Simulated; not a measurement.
**Twisted Zr2CO2 MXene bilayer, 27.80° (130 atoms): geometry optimisation**

The cell holds 130 atoms: 26 C, 52 Zr and 52 O. Cell: a = 11.934 Å, b = 11.934 Å, c = 28.150 Å, α = 90.0°, β = 90.0°, γ = 120.0°. It derives from Zr2CO2 (Zr2CO2 MXene). Zr2CO2 MXene (a = 3.31 A) under Zr2CO2 MXene (a = 3.31 A), bilayer, commensurate cell of 13 unit cells a layer, twist 27.80 deg; facing atoms 2.95 A apart; 16 A of vacuum; flat layers, displaced by a Gaussian of 0.01 A; then relaxed. Regions: layer 1, 65 atoms (13 C, 26 Zr and 26 O); layer 2, 65 atoms (13 C, 26 Zr and 26 O). Vacuum lies along c.

| Item | Value |
| --- | --- |
| method | Kohn-Sham DFT, PBE+D4, PAW (set soft_2), plane waves |
| program | unnamed code |
| settings of one run | cutoff 420 eV, 1×1×1 k-mesh, fixed occupations, threads 4, repeats 1×1×1 |
| cost | 3 runs, 8.4 min in all on 4 threads of Arm Neoverse V2, shared host (the runs of this entry) |
| notes | One k-point samples the zone, so gaps and level spacings can miss the band edges. The program’s warnings: xc potential rough in thin density. |
| energy change in the relaxation | -4.993 meV/atom |
| r.m.s. displacement | 0.04 Å |
| largest displacement | 0.079 Å |
| free energy per atom | -1952.0954 eV/atom |
| r.m.s. force component | 0.00383 eV/Å |
| spacing of highest filled and lowest empty level | 1.395 eV |
| potential in mid-vacuum, over the Fermi level | 5.378 eV |
| wall time of the 3 DFT runs | 8.4 min |

Relaxation lowers the energy by 4.99 meV/atom and moves atoms by 0.04 Å r.m.s.; the r.m.s. force component goes from 0.30 to 0.0038 eV/Å, and the gap from 1.41 to 1.39 eV. By the final cutoffs no bond was broken or made. First to last step the energy falls by 0.649 eV; the largest move, 0.08 Å, is that of Zr7.

[Hosts, paths, dates, database ids (printed as entryN), source tags and the programs' standing remarks are cut or masked in the printed files.]
